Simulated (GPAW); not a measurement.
**RbCl (honeycomb monolayer): G0W0 on several meshes in GPAW**

How does the mesh move the gap of RbCl (honeycomb monolayer)?

Method: LDA and many-body steps on it, plane waves, in GPAW 26.7.0.

**1. Starting point**

The cell holds 2 atoms: 1 Rb and 1 Cl. Cell: a = 5.232 Å, b = 5.232 Å, c = 11.400 Å, α = 90.0°, β = 90.0°, γ = 120.0°. Vacuum lies along c.

As a file:

```cif
data_structure
_symmetry_space_group_name_H-M 'P 1'
_symmetry_Int_Tables_number 1
_cell_length_a 5.2322
_cell_length_b 5.2322
_cell_length_c 11.4000
_cell_angle_alpha 90.000
_cell_angle_beta 90.000
_cell_angle_gamma 120.000
_cell_volume 270.27
loop_
_atom_site_label
_atom_site_type_symbol
_atom_site_fract_x
_atom_site_fract_y
_atom_site_fract_z
_atom_site_occupancy
Rb1 Rb 0.33333 0.66667 0.49959 1
Cl2 Cl 0.66667 0.33333 0.50043 1
```

The structure was relaxed with LDA. The runs that relaxed it are not among those shown.

**2. Empty states on the mesh, 6×6×1 mesh, 449 bands**

This step: GPAW 26.7.0; DFT, LDA, plane waves, PAW.

The sums over transitions need many empty states on a uniform mesh; this step solves for them.

Contents of run.py:

```python
import json
import numpy as np
from gpaw.mpi import world
from gpaw import GPAW

calc = GPAW('gs.gpw').fixed_density(kpts={'size': (6, 6, 1), 'gamma': True},
    parallel={'domain': 1, 'band': 1},
    txt='nscf.txt')
calc.diagonalize_full_hamiltonian(nbands=449)
calc.write('full.gpw', mode='all')
res = {}
kpts = calc.get_ibz_k_points()
res['kpts'] = kpts
res['eigenvalues'] = [calc.get_eigenvalues(kpt=k) for k in range(len(kpts))]
res['n_electrons'] = calc.get_number_of_electrons()

if world.rank == 0:
    with open('result.json', 'w') as f:
        json.dump(res, f, default=lambda x: x.tolist())
```

Launch:

```bash
$ mpirun -n 4 gpaw python run.py
```

Numbers of over 12 decimals in the logs are rounded to 6 here.

Output:

```text
Diagonalizing LCAO Hamiltonian
Converting LCAO to pw mode
convergence criteria:
- Maximum integral of absolute [eigenst]ate change: 4e-08 eV^2 / valence electron
maximum number of iterations: 100

SCF iterations
|iter     |     time |      energy | eigst |  dens |
|iter:   1|  |             | +1.57 |       |
|iter:   2|  |             | +0.51 |       |
|iter:   3|  |             | -0.48 |       |
[...]
|iter:  13|  |             | -6.55 |       |
|iter:  14|  |             | -7.22 |       |
|iter:  15|  |             | -7.86c|       |
SCF steps: 15
  __  _  _
 | _ |_)|_||  |
 |__||  | ||/\| - 26.7.0

Input parameters:
  mode=PW(ecut=450.000000),
  convergence={'density': 1e-06, 'bands': -3},
  gpts=array([27, 27, 56]),
  kpts=MonkhorstPack(size=(6, 6, 1), gamma=True),
  maxiter=100,
  nbands=15,
  occupations=Occupations(name='fermi-dirac', width=0.001, fixmagmom=False),
  parallel={'domain': 1, 'band': 1},
  xc=XC(name='LDA')
Matrix size: 5781x5781
# Writing to full.gpw (mode='all')
  [... matrices ...]

timing:  # [seconds]
  Total: 281.389  # ━━━━━━━━━━━━━━━━━━━━━━━━━━━━━━━━━━━━━━━━━━━━━━━━━━━━━━━━━
```

The job ended after 4.8 min (4 MPI ranks of Arm Neoverse V2, shared host; peak memory 11 GiB).

Numbers from this step:

```yaml
gap: 4.629 eV
k_of_the_valence_top: 0.3333, 0.3333, 0
k_of_the_conduction_bottom: 0, 0, 0
least_direct_gap: 4.696 eV
k_points_computed: 7
lowest_point_of_the_top_converged_band_above_the_valence_top: 82.5747 eV
```

On this mesh the gap is 4.629 eV.

**3. 6×6×1**

Now the one-shot GW correction: screening in the RPA, then the self-energy of the levels asked for.

This step: G0W0 on LDA, plane waves, PAW.

Contents of run.py:

```python
import json
import numpy as np
from gpaw.mpi import world
from gpaw.response.g0w0 import G0W0

gw = G0W0('full.gpw',
    filename='gw',
    kpts=[0, 4],
    bands=(6, 10),
    ecut=48,
    nbands=204,
    truncation='2D',
    integrate_gamma='sphere',
    q0_correction=True,
    frequencies={'type': 'nonlinear', 'domega0': 0.15, 'omega2': 15.0},
    eta=0.1,
    nblocksmax=True)
gw.calculate()
res = {mode: {k: v for k, v in r.items() if k != 'sigma_eskwn'}
       for mode, r in gw.all_results.items()}

if world.rank == 0:
    with open('result.json', 'w') as f:
        json.dump(res, f, default=lambda x: x.tolist())
```

Launch:

```bash
$ mpirun -n 4 gpaw python run.py
```

Output:

```text
Using integrator: PointIntegrator
NonLinearFrequencyDescriptor(from 0.000 to 76.710 eV, 165 points)
Nonperiodic BCs:  [False False  True]
Using integrator: PointIntegrator
NonLinearFrequencyDescriptor(from 0.000 to 76.710 eV, 165 points)
Nonperiodic BCs:  [False False  True]
Applying analytical 2D correction to W:
    Evaluating Gamma point contribution to W on a 15x15x1 grid
  ___  _ _ _
 |   || | | |
 | | || | | |
 |__ ||_____|
 |___|

BZ k-points: Symmetries present (total): 6

  [... matrices ...]
36 k-points: 6 x 6 x 1 Monkhorst-Pack grid + [1/12,1/12,0.000000]
7 k-points in the irreducible part of the Brillouin zone
       k-points in crystal coordinates                weights
   0:     0.00000000    0.00000000    0.00000000          1/36
   1:     0.16666667    0.00000000    0.00000000          6/36
   2:     0.33333333   -0.16666667    0.00000000          6/36
   3:     0.33333333    0.00000000    0.00000000          6/36
   4:     0.33333333    0.33333333    0.00000000          2/36
   5:     0.50000000    0.33333333    0.00000000         12/36
   6:     0.50000000    0.50000000    0.00000000          3/36

Distributing spins, k-points and bands (1 x 2 x 4) over 1 process
Number of blocks: 4

Quasi particle states:
k-points (IBZ indices): [0, 4]
Band range: (6, 10)
  [... matrices ...]
Computational parameters:
Plane wave cut-off: 48 eV
Number of bands: 204
Coulomb cutoff: 2D
Broadening: 0.1 eV

fxc modes: GW
Kernel: RPA
Using full-frequency real axis integration
Summing all q:

Calculating screened Coulomb potential
2D Coulomb truncation
NonLinearFrequencyDescriptor(from 0.000 to 76.710 eV, 165 points)
Removing empty qpoint cache files...

Calculating chi0 body with:
    Ground state adapter containing:
    Number of spins: 1
    Number of kpoints: 36
    Number of irreducible kpoints: 7
    Number of completely occupied states: 8
    Number of partially occupied states: 8
    Occupied states memory: 4.9833984375 M / cpu

    Linear response parametrization:
    q_c: [1.3877787807814457e-17, 1.3877787807814457e-17, 0.0]
    Number of frequency points: 165
    Planewave cutoff: 48.0
    Number of bands: 204
    Number of planewaves: 187
    Broadening (eta): 0.1
    comm.size: 4
    kncomm.size: 1
    blockcomm.size: 4

    Memory estimate of potentially large arrays:
        chi0_wGG: 22.010365 M / cpu
Integrating chi0 body.

Symmetries of q_c:
    Direct symmetries (Uq -> q): 6
    Indirect symmetries (TUq -> q): 6
In total 12 allowed symmetries.

  [... matrices ...]
7 groups of equivalent kpoints. 80.555556% reduction.

Integral kind: spectral function
Integrating chi0 head and wings.

Symmetries of q_c:
    Direct symmetries (Uq -> q): 6
    Indirect symmetries (TUq -> q): 6
In total 12 allowed symmetries.

  [... matrices ...]
7 groups of equivalent kpoints. 80.555556% reduction.

Integral kind: spectral function wings

Calculating chi0 body with:
    Ground state adapter containing:
    Number of spins: 1
    Number of kpoints: 36
    Number of irreducible kpoints: 7
    Number of completely occupied states: 8
    Number of partially occupied states: 8
[... the further q-points ...]

Results:
f:      Occupation numbers
eps:     KS-eigenvalues [eV]
vxc:     KS vxc [eV]
exx:     Exact exchange [eV]
sigma:   Self-energies [eV]
dsigma:  Self-energy derivatives
Z:       Renormalization factors
qp:      QP-energies [eV]

k-point 0 (0): (0.000, 0.000, 0.000)                GW
band       f     eps     vxc     exx   sigma  dsigma       Z      qp
                                                                   GW
   6   1.000  -4.900 -15.777 -20.111   1.643  -0.215   0.823  -7.114
   7   1.000  -4.700 -15.284 -19.707   1.602  -0.192   0.839  -7.065
   8   0.000  -0.004  -4.462  -1.737  -1.268  -0.075   0.930   1.351
   9   0.000   1.627  -3.173  -1.346  -0.807  -0.065   0.939   2.585

k-point 1 (4): (0.333, 0.333, 0.000)                GW
band       f     eps     vxc     exx   sigma  dsigma       Z      qp
                                                                   GW
   6   1.000  -4.743 -15.207 -19.639   1.605  -0.213   0.825  -7.074
   7   1.000  -4.634 -16.338 -20.623   1.637  -0.202   0.832  -6.837
   8   0.000   1.734  -6.172  -2.672  -1.494  -0.106   0.904   3.548
   9   0.000   2.244  -5.158  -1.935  -1.336  -0.093   0.915   3.970
```

The job ended after 81 s (4 MPI ranks; peak memory 1.9 GiB; 5.4 min of CPU time).

Numbers from this step:

```
G0W0 gap on the points computed              : 8.187 eV
least direct G0W0 gap on the computed points : 8.415 eV
Z at the valence top                         : 0.8321
Z at the conduction bottom                   : 0.9299
starting gap on the mesh                     : 4.629 eV
k of the valence top                         : 0.3333, 0.3333, 0
k of the conduction bottom                   : 0, 0, 0
```

The gap on the mesh goes from 4.63 eV to 8.19 eV, a correction of +3.56 eV.

**4. Empty states on the mesh, 3×3×1 mesh, 214 bands**

This step: DFT, LDA, plane waves, PAW.

Contents of run.py:

```python
import json
import numpy as np
from gpaw.mpi import world
from gpaw import GPAW

calc = GPAW('gs.gpw').fixed_density(kpts={'size': (3, 3, 1), 'gamma': True},
    nbands=249,
    convergence={'bands': 214},
    txt='nscf.txt')
calc.write('full.gpw', mode='all')
res = {}
kpts = calc.get_ibz_k_points()
res['kpts'] = kpts
res['eigenvalues'] = [calc.get_eigenvalues(kpt=k) for k in range(len(kpts))]
res['n_electrons'] = calc.get_number_of_electrons()

if world.rank == 0:
    with open('result.json', 'w') as f:
        json.dump(res, f, default=lambda x: x.tolist())
```

Launch:

```bash
$ mpirun -n 4 gpaw python run.py
```

Output:

```text
Diagonalizing LCAO Hamiltonian
Converting LCAO to pw mode
convergence criteria:
- Maximum integral of absolute [eigenst]ate change: 4e-08 eV^2 / valence electron
maximum number of iterations: 100

SCF iterations
|iter     |     time |      energy | eigst |  dens |
|iter:   1|  |             | +4.54 |       |
|iter:   2|  |             | +3.31 |       |
|iter:   3|  |             | +2.18 |       |
[...]
|iter:  14|  |             | -6.73 |       |
|iter:  15|  |             | -7.09 |       |
|iter:  16|  |             | -7.49c|       |
SCF steps: 16
  __  _  _
 | _ |_)|_||  |
 |__||  | ||/\| - 26.7.0

Input parameters:
  mode=PW(ecut=450.000000),
  convergence={'bands': 214},
  gpts=array([27, 27, 56]),
  kpts=MonkhorstPack(size=(3, 3, 1), gamma=True),
  maxiter=100,
  nbands=249,
  occupations=Occupations(name='fermi-dirac', width=0.001, fixmagmom=False),
  parallel={},
  xc=XC(name='LDA')
# Writing to full.gpw (mode='all')
  [... matrices ...]

timing:  # [seconds]
  Total: 0.060  # ━━━━━━━━━━━━━━━━━━━━━━━━━━━━━━━━━━━━━━━━━━━━━━━━━━━━━━━━━━━
```

Elapsed: 40 s, on 4 MPI ranks; peak memory 0.83 GiB.

This step gave:

```
gap                                                           : 4.629 eV
k of the valence top                                          : 0.3333, 0.3333, 0
k of the conduction bottom                                    : 0, 0, 0
least direct gap                                              : 4.696 eV
k points computed                                             : 3
lowest point of the top converged band, above the valence top : 51.0234 eV
```

On this mesh the gap is 4.629 eV.

**5. 3×3×1**

This step: G0W0 on LDA, plane waves, PAW.

Contents of run.py:

```python
import json
import numpy as np
from gpaw.mpi import world
from gpaw.response.g0w0 import G0W0

gw = G0W0('full.gpw',
    filename='gw',
    kpts=[0, 2],
    bands=(6, 10),
    ecut=48,
    nbands=204,
    truncation='2D',
    integrate_gamma='sphere',
    q0_correction=True,
    frequencies={'type': 'nonlinear', 'domega0': 0.15, 'omega2': 15.0},
    eta=0.1,
    nblocksmax=True)
gw.calculate()
res = {mode: {k: v for k, v in r.items() if k != 'sigma_eskwn'}
       for mode, r in gw.all_results.items()}

if world.rank == 0:
    with open('result.json', 'w') as f:
        json.dump(res, f, default=lambda x: x.tolist())
```

Launch:

```bash
$ mpirun -n 4 gpaw python run.py
```

Output:

```text
Using integrator: PointIntegrator
NonLinearFrequencyDescriptor(from 0.000 to 76.710 eV, 165 points)
Nonperiodic BCs:  [False False  True]
Using integrator: PointIntegrator
NonLinearFrequencyDescriptor(from 0.000 to 76.710 eV, 165 points)
Nonperiodic BCs:  [False False  True]
Applying analytical 2D correction to W:
    Evaluating Gamma point contribution to W on a 27x27x1 grid
  ___  _ _ _
 |   || | | |
 | | || | | |
 |__ ||_____|
 |___|

BZ k-points: Symmetries present (total): 6

  [... matrices ...]
9 k-points: 3 x 3 x 1 Monkhorst-Pack grid
3 k-points in the irreducible part of the Brillouin zone
       k-points in crystal coordinates                weights
   0:     0.00000000    0.00000000    0.00000000          1/9
   1:     0.33333333    0.00000000    0.00000000          6/9
   2:     0.33333333    0.33333333    0.00000000          2/9

Distributing spins, k-points and bands (1 x 2 x 4) over 1 process
Number of blocks: 4

Quasi particle states:
k-points (IBZ indices): [0, 2]
Band range: (6, 10)
  [... matrices ...]
Computational parameters:
Plane wave cut-off: 48 eV
Number of bands: 204
Coulomb cutoff: 2D
Broadening: 0.1 eV

fxc modes: GW
Kernel: RPA
Using full-frequency real axis integration
Summing all q:

Calculating screened Coulomb potential
2D Coulomb truncation
NonLinearFrequencyDescriptor(from 0.000 to 76.710 eV, 165 points)
Removing empty qpoint cache files...

Calculating chi0 body with:
    Ground state adapter containing:
    Number of spins: 1
    Number of kpoints: 9
    Number of irreducible kpoints: 3
    Number of completely occupied states: 8
    Number of partially occupied states: 8
    Occupied states memory: 4.9833984375 M / cpu

    Linear response parametrization:
    q_c: [0.0, 0.0, 0.0]
    Number of frequency points: 165
    Planewave cutoff: 48.0
    Number of bands: 204
    Number of planewaves: 187
    Broadening (eta): 0.1
    comm.size: 4
    kncomm.size: 1
    blockcomm.size: 4

    Memory estimate of potentially large arrays:
        chi0_wGG: 22.010365 M / cpu
Integrating chi0 body.

Symmetries of q_c:
    Direct symmetries (Uq -> q): 6
    Indirect symmetries (TUq -> q): 6
In total 12 allowed symmetries.

  [... matrices ...]
3 groups of equivalent kpoints. 66.666667% reduction.

Integral kind: spectral function
Integrating chi0 head and wings.

Symmetries of q_c:
    Direct symmetries (Uq -> q): 6
    Indirect symmetries (TUq -> q): 6
In total 12 allowed symmetries.

  [... matrices ...]
3 groups of equivalent kpoints. 66.666667% reduction.

Integral kind: spectral function wings

Calculating chi0 body with:
    Ground state adapter containing:
    Number of spins: 1
    Number of kpoints: 9
    Number of irreducible kpoints: 3
    Number of completely occupied states: 8
    Number of partially occupied states: 8
    Occupied states memory: 4.9833984375 M / cpu

[... the further q-points ...]

Results:
f:      Occupation numbers
eps:     KS-eigenvalues [eV]
vxc:     KS vxc [eV]
exx:     Exact exchange [eV]
sigma:   Self-energies [eV]
dsigma:  Self-energy derivatives
Z:       Renormalization factors
qp:      QP-energies [eV]

k-point 0 (0): (0.000, 0.000, 0.000)                GW
band       f     eps     vxc     exx   sigma  dsigma       Z      qp
                                                                   GW
   6   1.000  -4.900 -15.777 -20.115   1.620  -0.215   0.823  -7.137
   7   1.000  -4.700 -15.284 -19.707   1.573  -0.183   0.845  -7.108
   8   0.000  -0.004  -4.462  -1.733  -1.301  -0.076   0.929   1.323
[...]
k-point 1 (2): (0.333, 0.333, 0.000)                GW
band       f     eps     vxc     exx   sigma  dsigma       Z      qp
                                                                   GW
[...]
8   0.000   1.734  -6.172  -2.673  -1.486  -0.118   0.895   3.536
   9   0.000   2.244  -5.158  -1.935  -1.354  -0.097   0.912   3.948
```

Elapsed: 21 s, on 4 MPI ranks; peak memory 1.8 GiB.

This step gave:

```
G0W0 gap on the points computed              : 8.147 eV
least direct G0W0 gap on the computed points : 8.431 eV
Z at the valence top                         : 0.8206
Z at the conduction bottom                   : 0.9292
starting gap on the mesh                     : 4.629 eV
k of the valence top                         : 0.3333, 0.3333, 0
k of the conduction bottom                   : 0, 0, 0
```

Against G0W0 in GPAW (6×6×1 mesh, 204 bands, screening to 48 eV, full frequency, Hilbert transform), the gap moves by −0.041 eV.

**6. Side by side**

Times are wall times on 4 MPI ranks of Arm Neoverse V2, shared host, good to a factor of about two.

| run | mesh | bands | screening cutoff (eV) | DFT gap (eV) | gap on the mesh (eV) | direct (eV) | time |
| --- | --- | --- | --- | --- | --- | --- | --- |
| 6×6×1 | 6×6×1 | 204 | 48 | 4.629 | 8.187 | 8.415 | 81 s |
| 3×3×1 | 3×3×1 | 204 | 48 | 4.629 | 8.147 | 8.431 | 21 s |

**7. Results**

```yaml
6x6x1: 8.187 eV
3x3x1: 8.147 eV
known_limits: not at the basis limit; no spin-orbit coupling
```

In words: 3×3×1: −0.041 eV against 6×6×1. Bands and cutoff are finite, so the gap is not at the basis limit. The miss can reach some tenths of an eV and take either sign; the mesh is an error of its own. These stock PAW sets were not made for GW. In the G0W0 runs levels were corrected at 2 k points alone, so a gap called «on the mesh» is the least over those, and an edge elsewhere would be missed. The many-body steps are scalar-relativistic: spin-orbit coupling is not in them.

[Paths, hosts, dates, memory and timing lines, banners, echoed tables and standing remarks are left out of the program output.]

[Logs are printed without paths, hosts, clocks, repeated set-up lines and the standing remarks that a program may print on its own settings, such as how far it seeks lower states.]

[Runs of the session that timed out or met a known fault of the program may be left out.]

[Hosts, paths, dates, database ids (printed as entryN), source tags and the programs' standing remarks are cut or masked in the printed files.]
